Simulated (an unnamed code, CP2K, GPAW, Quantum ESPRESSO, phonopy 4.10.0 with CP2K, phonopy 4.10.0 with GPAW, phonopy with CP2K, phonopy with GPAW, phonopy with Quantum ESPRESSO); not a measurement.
# SiBi (Fm-3m once relaxed): modes at Γ in several programs, part 2 of 2

Is this structure of SiBi (Fm-3m once relaxed) stable at the zone centre, and do the programs agree?

Quantum ESPRESSO 7.5; DFT LDA, scalar-relativistic, plane waves, JTH PAW pseudopotentials (first level; the others are named where they enter).

So far, highest optical zone-centre mode (no LO-TO term) (cm⁻¹): step 5 (force constants by phonopy, Quantum ESPRESSO LDA (own cell)) 138.

The structure was built from a prototype and need not be the compound's stable phase.

## 7. Force constants by phonopy, GPAW LDA

Level of this step: DFT LDA, scalar-relativistic, plane waves, GPAW PAW setups (phonopy 4.10.0 with GPAW).

The input, phonons.py:

```python
import numpy as np
import phonopy

ph = phonopy.load('phonopy_disp.yaml', produce_fc=False, is_nac=False)
f = np.load('forces.npy')
ph.forces = f - f.mean(axis=1, keepdims=True)
ph.produce_force_constants()
ph.symmetrize_force_constants()
ph.run_qpoints([[0, 0, 0]])
print('THz', np.round(ph.qpoints.frequencies[0], 3))
ph.set_irreps([0, 0, 0], degeneracy_tolerance=0.05)
ph.show_irreps()
```

Launch:

```bash
$ python phonons.py
```

Log:

```text
THz [-0.     0.     0.     4.067  4.067  4.067]

-------------------------------
  Irreducible representations
-------------------------------
q-point: [0. 0. 0.]
Point group: m-3m
Point group at q-point: m-3m

Original rotation matrices:

     1         2         3         4         5         6
 --------  --------  --------  --------  --------  --------
  1  0  0  -1  0  0   0 -1  0   0  1  0   0  0  1   0  0 -1
  0  1  0   0 -1  0   0  0 -1   0  0  1  -1 -1 -1   1  1  1
  0  0  1   0  0 -1   1  1  1  -1 -1 -1   1  0  0  -1  0  0

     7         8         9        10        11        12
 --------  --------  --------  --------  --------  --------
  1  1  1  -1 -1 -1  -1 -1 -1   1  1  1  -1  0  0   1  0  0
 -1  0  0   1  0  0   0  0  1   0  0 -1   1  1  1  -1 -1 -1
  0 -1  0   0  1  0   0  1  0   0 -1  0   0  0 -1   0  0  1

    13        14        15        16        17        18
 --------  --------  --------  --------  --------  --------
  0  1  0   0 -1  0   0  0 -1   0  0  1   1  0  0  -1  0  0
  1  0  0  -1  0  0   0 -1  0   0  1  0  -1 -1 -1   1  1  1
 -1 -1 -1   1  1  1  -1  0  0   1  0  0   0  1  0   0 -1  0

    19        20        21        22        23        24
 --------  --------  --------  --------  --------  --------
  0 -1  0   0  1  0   0  0  1   0  0 -1   1  1  1  -1 -1 -1
 -1  0  0   1  0  0   0  1  0   0 -1  0   0  0 -1   0  0  1
  0  0 -1   0  0  1  -1 -1 -1   1  1  1  -1  0  0   1  0  0

    25        26        27        28        29        30
 --------  --------  --------  --------  --------  --------
 -1 -1 -1   1  1  1  -1  0  0   1  0  0   0  1  0   0 -1  0
  1  0  0  -1  0  0   0 -1  0   0  1  0   0  0  1   0  0 -1
  0  0  1   0  0 -1   1  1  1  -1 -1 -1   1  0  0  -1  0  0

    31        32        33        34        35        36
 --------  --------  --------  --------  --------  --------
  0  0 -1   0  0  1   1  0  0  -1  0  0   0 -1  0   0  1  0
[...]
37        38        39        40        41        42
 --------  --------  --------  --------  --------  --------
[...]
43        44        45        46        47        48
 --------  --------  --------  --------  --------  --------
[...]
Transformation matrix:

 0.000 -0.500 -0.500
 0.500  0.500 -0.000
 0.500  0.000  0.500

Rotation matrices after transformation matrix:

     E         i        C4        S4       C4^2       sgh
 --------  --------  --------  --------  --------  --------
[...]
C4        S4       C4^2       sgh       C2        sgd
 --------  --------  --------  --------  --------  --------
[...]
C4^2       sgh       C2        sgd       C3        S6
 --------  --------  --------  --------  --------  --------
[...]
C2        sgd       C3        S6        C4        S4
 --------  --------  --------  --------  --------  --------
[...]
C3        S6        C2        sgd       C3        S6
 --------  --------  --------  --------  --------  --------
[...]
C4        S4        C3        S6        C4        S4
 --------  --------  --------  --------  --------  --------
[...]
0  1  0   0 -1  0   0  0  1   0  0 -1   0  0  1   0  0 -1
  1  0  0  -1  0  0   1  0  0  -1  0  0   0 -1  0   0  1  0

    C3        S6        C2        sgd       C3        S6
 --------  --------  --------  --------  --------  --------
  0 -1  0   0  1  0  -1  0  0   1  0  0   0 -1  0   0  1  0
  0  0  1   0  0 -1   0  0  1   0  0 -1   0  0 -1   0  0  1
 -1  0  0   1  0  0   0  1  0   0 -1  0   1  0  0  -1  0  0

    C2        sgd       C3        S6        C4        S4
 --------  --------  --------  --------  --------  --------
 -1  0  0   1  0  0   0  1  0   0 -1  0   1  0  0  -1  0  0
  0  0 -1   0  0  1   0  0 -1   0  0  1   0  0 -1   0  0  1
  0 -1  0   0  1  0  -1  0  0   1  0  0   0  1  0   0 -1  0

Character table:

  1 (  -0.000): T1u
    ( 3,   0.0) ( 3, 180.0) ( 1,   0.0) ( 1, 180.0) ( 1, 180.0) ( 1,   0.0)
    ( 1,   0.0) ( 1, 180.0) ( 1, 180.0) ( 1,   0.0) ( 1, 180.0) ( 1,   0.0)
    ( 1, 180.0) ( 1,   0.0) ( 1, 180.0) ( 1,   0.0) ( 0,   0.0) ( 0,   0.0)
    ( 1, 180.0) ( 1,   0.0) ( 0,   0.0) ( 0,   0.0) ( 1,   0.0) ( 1, 180.0)
    ( 0,   0.0) ( 0,   0.0) ( 1, 180.0) ( 1,   0.0) ( 0,   0.0) ( 0,   0.0)
    ( 1,   0.0) ( 1, 180.0) ( 0,   0.0) ( 0,   0.0) ( 1,   0.0) ( 1, 180.0)
    ( 0,   0.0) ( 0,   0.0) ( 1, 180.0) ( 1,   0.0) ( 0,   0.0) ( 0,   0.0)
    ( 1, 180.0) ( 1,   0.0) ( 0,   0.0) ( 0,   0.0) ( 1,   0.0) ( 1, 180.0)

  4 (   4.067): T1u
    ( 3,   0.0) ( 3, 180.0) ( 1,   0.0) ( 1, 180.0) ( 1, 180.0) ( 1,   0.0)
    ( 1,   0.0) ( 1, 180.0) ( 1, 180.0) ( 1,   0.0) ( 1, 180.0) ( 1,   0.0)
    ( 1, 180.0) ( 1,   0.0) ( 1, 180.0) ( 1,   0.0) ( 0,   0.0) ( 0,   0.0)
    ( 1, 180.0) ( 1,   0.0) ( 0,   0.0) ( 0,   0.0) ( 1,   0.0) ( 1, 180.0)
    ( 0,   0.0) ( 0,   0.0) ( 1, 180.0) ( 1,   0.0) ( 0,   0.0) ( 0,   0.0)
    ( 1,   0.0) ( 1, 180.0) ( 0,   0.0) ( 0,   0.0) ( 1,   0.0) ( 1, 180.0)
    ( 0,   0.0) ( 0,   0.0) ( 1, 180.0) ( 1,   0.0) ( 0,   0.0) ( 0,   0.0)
    ( 1, 180.0) ( 1,   0.0) ( 0,   0.0) ( 0,   0.0) ( 1,   0.0) ( 1, 180.0)
```

Numbers from this step:

```
highest optical zone-centre mode (no LO-TO term) : 135.6 cm⁻¹
lowest optical zone-centre mode                  : 135.6 cm⁻¹
```

No LO-TO term; unit eigenvectors of the mass-weighted matrix. Modes at Γ, with each element's share of the kinetic energy:

| mode | frequency (cm⁻¹) | symmetry | Si % | Bi % |
| --- | --- | --- | --- | --- |
| 1 | 0.0 | T1u | 12 | 88 |
| 2 | 0.0 | T1u | 12 | 88 |
| 3 | 0.0 | T1u | 12 | 88 |
| 4 | 135.6 | T1u | 88 | 12 |
| 5 | 135.6 | T1u | 88 | 12 |
| 6 | 135.6 | T1u | 88 | 12 |

The highest optical mode goes from 138.2 cm⁻¹ in the first level to 135.6 cm⁻¹ in the same cell.

## 8. The two compared: Quantum ESPRESSO LDA JTH PAW 40 (own cell) and GPAW LDA 600

Modes are matched by rank at each shared wavevector, so modes of unlike symmetry can be paired where their order differs.

Numbers from this step:

```
root-mean-square difference : 2.57 cm⁻¹
largest difference          : 2.57 cm⁻¹
```

Mode numbers are those of the first run; the acoustic modes at Γ are left out. Frequencies side by side, by row:

| q (reciprocal lattice) | mode | Quantum ESPRESSO LDA JTH PAW 40 (own cell) (cm⁻¹) | GPAW LDA 600 (cm⁻¹) |
| --- | --- | --- | --- |
| 0 0 0 | 4 | 138.2 | 135.6 |
| 0 0 0 | 5 | 138.2 | 135.6 |
| 0 0 0 | 6 | 138.2 | 135.6 |

The largest difference on the solved modes is 2.6 cm⁻¹, 1.9 % of the first level's highest frequency.

## 9. Forces on displaced atoms, CP2K LDA DZVP-MOLOPT-SR-GTH

Gaussian orbitals (DZVP-MOLOPT-SR-GTH) carry the states and a plane-wave grid the density; both limit the forces.

This step: DFT LDA, Gaussian and plane waves, DZVP-MOLOPT-SR-GTH basis, GTH pseudopotentials (CP2K 2026.2).

The input, forces.py:

```python
import os
import numpy as np
from ase.io import read, write
from ase.units import Rydberg
from ase.calculators.cp2k import CP2K
from glob import glob

INP = '''&FORCE_EVAL
 &DFT
  &XC
   &XC_FUNCTIONAL PADE
   &END
  &END
  &MGRID
   REL_CUTOFF 60
  &END
  &QS
   EPS_DEFAULT 1E-12
  &END
  &KPOINTS
   SCHEME MONKHORST-PACK 12 12 12
   GAMMA_CENTERED T
  &END
  &SCF
   EPS_SCF 2E-8
   SCF_GUESS ATOMIC
   ADDED_MOS 8
   &DIAGONALIZATION
   &END
   &MIXING
    METHOD BROYDEN_MIXING
    ALPHA 0.2
    NBUFFER 10
   &END
   &SMEAR
    METHOD FERMI_DIRAC
    ELECTRONIC_TEMPERATURE 1160
   &END
  &END
 &END
&END'''

def calculator(label):
    return CP2K(command='mpirun -n 4 cp2k.psmp -s', label=label, xc=None, basis_set='DZVP-MOLOPT-SR-GTH', basis_set_file='BASIS_MOLOPT',
                potential_file='GTH_POTENTIALS', pseudo_potential='GTH-PADE', cutoff=800 * Rydberg, max_scf=200,
                stress_tensor=False, print_level='MEDIUM', inp=INP)

forces = []
for name in sorted(glob('POSCAR-*')):
    atoms = read(name, format='vasp')
    atoms.calc = calculator(name.replace('POSCAR', 'disp'))
    forces.append(atoms.get_forces())
    print(name, 'energy', round(atoms.get_potential_energy(), 6), 'eV  largest force', round(float(abs(forces[-1]).max()), 5), 'eV/A', flush=True)
    atoms.calc.close()
np.save('forces.npy', np.array(forces))
```

The input, POSCAR:

```
Si Bi
 1.0000000000000000
     2.0346307729933661    1.1746946244892154    3.3225381391988402
    -2.0346307729933653    1.1746946244892158    3.3225381391988398
     0.0000000000000000   -2.3493892489784334    3.3225381391988407
 Si  Bi 
   1   1
Direct
  0.0000000000000000 -0.0000000000000000 -0.0000000000000000
  0.4999999999999998  0.5000000000000001  0.4999999999999999
```

The input, displace.py:

```python
import phonopy
from phonopy.interface.calculator import read_crystal_structure, write_supercells_with_displacements

cell, info = read_crystal_structure('POSCAR', interface_mode='vasp')
ph = phonopy.Phonopy(cell, supercell_matrix=[1, 1, 1], primitive_matrix='P')
ph.generate_displacements(distance=0.02)
write_supercells_with_displacements('vasp', ph.supercell, ph.supercells_with_displacements)
ph.save('phonopy_disp.yaml')
print(len(ph.supercells_with_displacements), 'displaced supercells of', len(ph.supercell), 'atoms')
```

Launch:

```bash
$ python displace.py
$ python forces.py
```

Log:

```text
POSCAR-001 energy -259.833031 eV  largest force 0.01947 eV/A
POSCAR-002 energy -259.833031 eV  largest force 0.01947 eV/A
```

The largest force component is 0.019 eV/Å.

## 10. Force constants by phonopy, CP2K LDA DZVP-MOLOPT-SR-GTH

phonons.py is that of step 7.

Launch:

```bash
$ python phonons.py
```

Log:

```text
THz [-0.   -0.    0.    3.43  3.43  3.43]

-------------------------------
  Irreducible representations
-------------------------------
q-point: [0. 0. 0.]
Point group: m-3m
Point group at q-point: m-3m

Original rotation matrices:

     1         2         3         4         5         6
 --------  --------  --------  --------  --------  --------
  1  0  0  -1  0  0   0 -1  0   0  1  0   0  0  1   0  0 -1
  0  1  0   0 -1  0   0  0 -1   0  0  1  -1 -1 -1   1  1  1
  0  0  1   0  0 -1   1  1  1  -1 -1 -1   1  0  0  -1  0  0

     7         8         9        10        11        12
 --------  --------  --------  --------  --------  --------
[...]
13        14        15        16        17        18
 --------  --------  --------  --------  --------  --------
[...]
37        38        39        40        41        42
[...]
43        44        45        46        47        48
[...]
Transformation matrix:

 0.000 -0.500 -0.500
 0.500  0.500 -0.000
 0.500  0.000  0.500

Rotation matrices after transformation matrix:

[...]
C4        S4       C4^2       sgh       C2        sgd
[...]
C4^2       sgh       C2        sgd       C3        S6
[...]
C2        sgd       C3        S6        C4        S4
[...]
C3        S6        C2        sgd       C3        S6
[...]
C4        S4        C3        S6        C4        S4
[...]
C3        S6        C2        sgd       C3        S6
 --------  --------  --------  --------  --------  --------
[...]
C2        sgd       C3        S6        C4        S4
 --------  --------  --------  --------  --------  --------
[...]
0  0 -1   0  0  1   0  0 -1   0  0  1   0  0 -1   0  0  1
  0 -1  0   0  1  0  -1  0  0   1  0  0   0  1  0   0 -1  0

Character table:

  1 (  -0.000): T1u
    ( 3,   0.0) ( 3, 180.0) ( 1,   0.0) ( 1, 180.0) ( 1, 180.0) ( 1,   0.0)
    ( 1,   0.0) ( 1, 180.0) ( 1, 180.0) ( 1,   0.0) ( 1, 180.0) ( 1,   0.0)
    ( 1, 180.0) ( 1,   0.0) ( 1, 180.0) ( 1,   0.0) ( 0,   0.0) ( 0,   0.0)
[...]
4 (   3.430): T1u
[...]
( 0,   0.0) ( 0,   0.0) ( 1, 180.0) ( 1,   0.0) ( 0,   0.0) ( 0,   0.0)
    ( 1, 180.0) ( 1,   0.0) ( 0,   0.0) ( 0,   0.0) ( 1,   0.0) ( 1, 180.0)
```

Numbers from this step:

| Quantity | Value |
| --- | --- |
| highest optical zone-centre mode (no LO-TO term) | 114.4 cm⁻¹ |
| lowest optical zone-centre mode | 114.4 cm⁻¹ |

No LO-TO term; unit eigenvectors of the mass-weighted matrix. The modes at Γ (shares of kinetic energy by element, %):

| mode | frequency (cm⁻¹) | symmetry | Si % | Bi % |
| --- | --- | --- | --- | --- |
| 1 | 0.0 | T1u | 12 | 88 |
| 2 | 0.0 | T1u | 12 | 88 |
| 3 | 0.0 | T1u | 12 | 88 |
| 4 | 114.4 | T1u | 88 | 12 |
| 5 | 114.4 | T1u | 88 | 12 |
| 6 | 114.4 | T1u | 88 | 12 |

The highest optical mode goes from 138 cm⁻¹ in the first level to 114 cm⁻¹ in the same cell.

## 11. Side by side: Quantum ESPRESSO LDA JTH PAW 40 (own cell) and CP2K LDA DZVP-MOLOPT-SR-GTH 800

Numbers from this step:

* root-mean-square difference: 23.79 cm⁻¹
* largest difference: 23.79 cm⁻¹

Optical modes, paired by symmetry label. Frequencies side by side, by row:

| q (reciprocal lattice) | mode | Quantum ESPRESSO LDA JTH PAW 40 (own cell) (cm⁻¹) | CP2K LDA DZVP-MOLOPT-SR-GTH 800 (cm⁻¹) |
| --- | --- | --- | --- |
| 0 0 0 | 4 | 138.2 | 114.4 |
| 0 0 0 | 5 | 138.2 | 114.4 |
| 0 0 0 | 6 | 138.2 | 114.4 |

The largest difference on the solved modes is 23.8 cm⁻¹, 17 % of the first level's highest frequency, on a mode that goes from 138 to 114 cm⁻¹. With one functional a miss of this size is no scatter between programs: it points to the atomic-orbital basis or the pseudopotentials of the second run.

## 12. The ladder

Results are set side by side.

Optical modes at the zone centre, no LO-TO term. Levels:

| level | volume (Å³/atom) | highest (cm⁻¹) | median (cm⁻¹) | lowest optical (cm⁻¹) | imaginary modes |
| --- | --- | --- | --- | --- | --- |
| Quantum ESPRESSO LDA JTH PAW 40 (own cell) | 23.82 | 138.2 | 138.2 | 138.2 | 0 |
| GPAW LDA 600 | 23.82 | 135.6 | 135.6 | 135.6 | 0 |
| CP2K LDA DZVP-MOLOPT-SR-GTH 800 | 23.82 | 114.4 | 114.4 | 114.4 | 0 |

The highest mode spans 114.4 to 138.2 cm⁻¹ over the rows.

## 13. Summary of results

```yaml
space_group_after_relaxation: Fm-3m
highest_and_lowest_optical_mode_quantum_espresso_lda_jth_paw_40_own_cell: 138 and 138 cm⁻¹
highest_and_lowest_optical_mode_gpaw_lda_600: 136 and 136 cm⁻¹
highest_and_lowest_optical_mode_cp2k_lda_dzvp_molopt_sr_gth_800: 114 and 114 cm⁻¹
highest_optical_zone_centre_mode_no_lo_to_term_first_level: 138.2 cm⁻¹
```

**Reading.** With Quantum ESPRESSO LDA the optical modes of SiBi at the zone centre lie at 138 cm⁻¹, so it is stable at Γ. In the first level's cell, GPAW LDA 600 misses Quantum ESPRESSO LDA JTH PAW 40 by 1.9 %, and CP2K LDA DZVP-MOLOPT-SR-GTH 800, the farthest of those kept, misses it by 17 % of its highest frequency (root mean square). GPAW LDA 600 and CP2K LDA DZVP-MOLOPT-SR-GTH 800 stand 15 % apart by the same measure. Where modes are paired by rank, a crossing of modes can hide larger changes than these shares show. Run on this crystal but set aside and not shown: CP2K GFN1-xTB (far from the first level; it missed the first level by 254 % in the root mean square). No row of the table has an imaginary mode at the zone centre; other wavevectors were not solved. These are harmonic frequencies at zero temperature: anharmonic shifts and linewidths and thermal expansion are left out. Spin-orbit coupling is left out, which can matter for the heavy elements here. In a metal the frequencies hang on the k mesh and the smearing, most of all near Kohn anomalies. The runs are without spin polarisation, although the cell has an odd electron count or an open d or f shell, so a magnetic state was not tested. The unnamed code's run uses PAW files made for PBE under another functional. The structure is a hypothetical one, built on a prototype. The electrons are smeared by 0.0999611 and 0.1 eV in the forces, which acts like an electron temperature; in a metal or semimetal, modes can move by several per cent with it and with the k mesh.

[Host names and launcher messages were left out of these logs when they were recorded.]

[Logs are printed without paths, hosts, clocks, repeated set-up lines and the standing remarks that a program may print on its own settings, such as how far it seeks lower states.]

[Hosts, paths, dates, database ids (printed as entryN), source tags and the programs' standing remarks are cut or masked in the printed files.]
